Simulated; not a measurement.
Planning a run of the program on Zr2CO2 (MXene monolayer). The input:

```yaml
crystal:
  lattice:
    - [3.54413532, 0.0, 0.0]
    - [-1.77206766, 3.0693112216, 0.0]
    - [0.0, 0.0, 36.6]
  atoms:
    - { symbol: C, position: [0.0, 0.0, 0.5] }
    - { symbol: Zr, position: [0.3333333333, 0.6666666667, 0.5341530055] }
    - { symbol: Zr, position: [0.6666666667, 0.3333333333, 0.4658469945] }
    - { symbol: O, position: [0.6666666667, 0.3333333333, 0.5642076503] }
    - { symbol: O, position: [0.3333333333, 0.6666666667, 0.4357923497] }
  periodic: [true, true, false]
kpoints:
  mp_grid: { grid: [9, 9, 1] }
hamiltonian:
  xc: pbe
  pseudopotentials: { kind: paw, paw: { folder: soft_1 } }
scf:
  occupations: { method: fermi_dirac, width: 0.02 }
relax:
  f_tol: 0.01
  max_steps: 100
  cell: {}
```

```sh
dft run input.yaml --threads 3 --pin off --max-ram 92160MiB --backend cuda --events-out ev --progress --plain --runs-dir out --devices 1 --max-vram 13GiB
```

How long will it take on 1 × NVIDIA H100 80GB HBM3 (shared by 6 runs) with 3 threads of AMD EPYC 7R13 (Zen 3), shared host, and how much memory?

It took 19 s; on shared hardware allow 9.6 s to 38 s. Peak host memory was 1.0 GiB. The sizes that set the cost: 6891 plane waves a state, 12 irreducible k points and 74 SCF cycles.

[Paths, hosts, dates, memory and timing lines, banners, echoed tables and standing remarks are left out of the program output.]

[Logs are printed without paths, hosts, clocks, repeated set-up lines and the standing remarks that a program may print on its own settings, such as how far it seeks lower states.]

[Runs of the session that timed out or met a known fault of the program may be left out.]

[Cells called generated may have been cut or substituted from an entry of the Crystallography Open Database or the Materials Project.]

[Hosts, paths, dates, database ids (printed as entryN), source tags and the programs' standing remarks are cut or masked in the printed files.]
